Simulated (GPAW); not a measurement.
## CO in line between two Li chains: current against bias, fitted and tested on a withheld row

System: CO in line between two Li chains, 12 Li, 1 C and 1 O in the cell. Cell as run: a = 9.000, b = 9.000, c = 37.447 Å, angles 90.0, 90.0, 90.0°, 14 atoms. From the study “Geometry or basis: what sets the conductance of CO in line between two Li chains”.

Method: GPAW LCAO, PAW setups; relaxation of the junction within the symmetry of its start, lead ends held; GPAW LCAO, PAW setups; Landauer transmission from Green's functions with principal layers (ASE), zero bias (GPAW 26.7.0). Settings shared by all rows: DZP basis, PBE, grid spacing 0.18 Å, smearing width 0.1 eV, energies (-2, 2, 0.025) eV, broadening 0.0001 eV, 1×1×2 SCF mesh, 13 k-points along the leads, period 8.85 Å, temperature 300 K. The leads kept an estimated spacing and the cell its length, so the junction may be under some tension or compression. The geometry comes from the orbital basis, which tends to overbind, and kept the symmetry of the start, so a structure of lower symmetry may lie lower. The currents use the zero-bias T(E) throughout, which holds only while the bias is small against the distance to the nearest feature.

Current through one cell, from the zero-bias transmission. not self-consistent under bias; the bias window is split evenly.

Results; the value marked ? is withheld:

```csv
bias (V),current (μA)
0.1,0.0111
0.2,0.0220
0.5,0.0522
1,0.0931
1.5,?
2,0.1264
```

What current should the row at bias = 1.5 V hold? Fit a suitable law to the other rows.

**Law.** With a transmission fixed at zero bias and a window split evenly, the current is odd in the bias: the first term is the conductance and the next ones follow the change of the transmission across the window. In symbols, I = c1 V + c3 V³ + c5 V⁵, with current in μA.

**Fit.** Least squares on 5 rows gives c1 = 0.109157, c3 = -0.017622 and c5 = 0.0015332.

| bias (V) | computed | fit | computed − fit |
| --- | --- | --- | --- |
| 0.1 | 0.0111 | 0.01090 | 0.00020 |
| 0.2 | 0.0220 | 0.02169 | 0.00031 |
| 0.5 | 0.0522 | 0.05242 | -0.00022 |
| 1 | 0.0931 | 0.09307 | 0.00003 |
| 2 | 0.1264 | 0.12640 | 0.00000 |

In this fit the linear term is a conductance of 0.00141 G₀ (G₀ = 77.48 μS).

**Prediction.** At bias = 1.5 V the law predicts 0.11590 μA. The computed value is 0.1223 μA, 0.00640 above the prediction (5.5 % of it). The row lies between fitted rows, so this is an interpolation. The miss is 33 times the rms residual of the fit, 0.00019.

So the prediction fails: the law follows the fitted rows but not this one.

Measured cost: 68 s on 1 thread of Arm Neoverse V1, shared host (GPAW, transmission, PBE, LCAO, Li12CO, 14 atoms, k-mesh 1×1×2, basis dzp, transverse mesh 1×1).

[Logs are printed without paths, hosts, clocks, repeated set-up lines and the standing remarks that a program may print on its own settings, such as how far it seeks lower states.]

[Hosts, paths, dates, database ids (printed as entryN), source tags and the programs' standing remarks are cut or masked in the printed files.]
